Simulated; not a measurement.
# NiGe, the end x = 1 of the MnP-type NiSi-NiGe line (64 atoms): relaxation and levels of theory

After relaxation, how do forces and pressure change with k-mesh and functional?

Calculated with an electronic-structure code: Kohn-Sham DFT, PBE, PAW (set soft_2), plane waves; cutoff 420 eV, k-mesh 2×3×2, fermi-dirac smearing of 0.1 eV, spin polarised, started with 32 parallel moments, ending at 0.0 μB in the cell.

**The cell**

The cell holds 64 atoms: 32 Ni and 32 Ge. Its edges and angles: a = 10.840 Å, b = 6.920 Å, c = 11.700 Å, α = 90.0°, β = 90.0°, γ = 90.0°. It derives from NiGe. MnP-type NiSi-NiGe: 64 atoms, 32 of 32 Si sites given to Ge at random, cell and internal coordinates interpolated linearly between the end members (Vegard's rule); not relaxed, displaced by a Gaussian of 0.02 Å. Lattice constants are starting values near those of PBE.

Cell and atoms were relaxed with PBE. The walk converged after 4 steps by the program's count, with a largest force component of 0.00197 eV/Å; it began at an r.m.s. force component of 0.29 eV/Å. The edges went from 10.840, 6.920, 11.700 to 10.869, 6.885, 11.740 Å, and the volume from 13.713 to 13.726 Å³ an atom (+0.1 %).

The input of the reference single point:

```yaml
crystal:
  lattice:
    - [10.8685, -2.0e-05, -4.0e-05]
    - [-1.0e-05, 6.88466, 0.0]
    - [-5.0e-05, 0.0, 11.74021]
  atoms:
    - { symbol: Ni, position: [0.00278, 0.12529, 0.09518], spin: 0.8 }
    - { symbol: Ni, position: [0.24751, 0.37545, 0.34515], spin: 0.8 }
    - { symbol: Ni, position: [0.49753, 0.37538, 0.40499], spin: 0.8 }
    - { symbol: Ni, position: [0.25273, 0.12543, 0.15499], spin: 0.8 }
    [... 58 atom lines left out ...]
    - { symbol: Ge, position: [0.90529, 0.87538, 0.70757] }
    - { symbol: Ge, position: [0.84498, 0.62539, 0.9575] }
magnetization:
  spin_polarized: true
kpoints:
  mp_grid: { grid: [2, 3, 2] }
hamiltonian:
  xc: pbe
scf:
  occupations: { method: fermi_dirac, width: 0.1 }
  lower_state_search: "off"
output:
  forces: true
  stress: true
  populations: true
  dos:
    method: { smearing: { sigma: 0.08 } }
    de: 0.05
    projected: { site_lists: { Ge: [Ge], Ni: [Ni] } }
  eigenvalues: true
  write_density: true
  write_potential: true
  volumetric_format: npy
```

**Levels of theory**

Single points at the relaxed geometry:

| functional | k-mesh | pressure (GPa) | r.m.s. force component (eV/Å) | SCF cycles | time |
| --- | --- | --- | --- | --- | --- |
| PBE | 2×3×2 | -0.01 | 0.001 | 23 | 20 s |
| PBE | 3×4×3 | 0.06 | 0.009 | 23 | 39 s |
| r2SCAN | 2×3×2 | -4.99 | 0.058 | 24 | 28 s |
| PBEsol | 2×3×2 | -6.58 | 0.026 | 24 | 20 s |

Cutoffs: 420 eV for PBE and PBEsol; 500 eV for r2SCAN.

**Findings**

Every run has partly filled levels at the Fermi energy. Against the reference the pressure changes with r2SCAN by -5.0 GPa and PBEsol by -6.6 GPa; a negative change means a smaller volume than PBE would take. The denser mesh moves the energy by +4.0 meV/atom and the pressure by +0.06 GPa.

Limits: All single points share the geometry relaxed with PBE. In some runs the program notes that starting moments were not kept and the stability of the SCF solution was not settled. Spin-polarised runs here had the search for other magnetic states switched off.

Wall times in the study that this comes from, which may hold more runs than are used here (NiGe, 64 atoms), all on 1 × NVIDIA H100 80GB HBM3 with 6 threads of AMD EPYC 7R13 (Zen 3), shared host:

| run | level | k-mesh | cutoff | wall time |
| --- | --- | --- | --- | --- |
| SCF | PBE, spin-polarised | 2×3×2 | 420 eV | 15 s |
| cell relaxation | PBE, spin-polarised | 2×3×2 | 420 eV | 36 s |
| SCF and DOS | PBE, spin-polarised | 2×3×2 | 420 eV | 15 s |
| SCF and DOS | PBE, spin-polarised | 3×4×3 | 420 eV | 32 s |
| SCF and DOS | r2SCAN, spin-polarised | 2×3×2 | 500 eV | 26 s |
| SCF and DOS | PBEsol, spin-polarised | 2×3×2 | 420 eV | 18 s |

[Logs are printed without paths, hosts, clocks, repeated set-up lines and the standing remarks that a program may print on its own settings, such as how far it seeks lower states.]

[Hosts, paths, dates, database ids (printed as entryN), source tags and the programs' standing remarks are cut or masked in the printed files.]
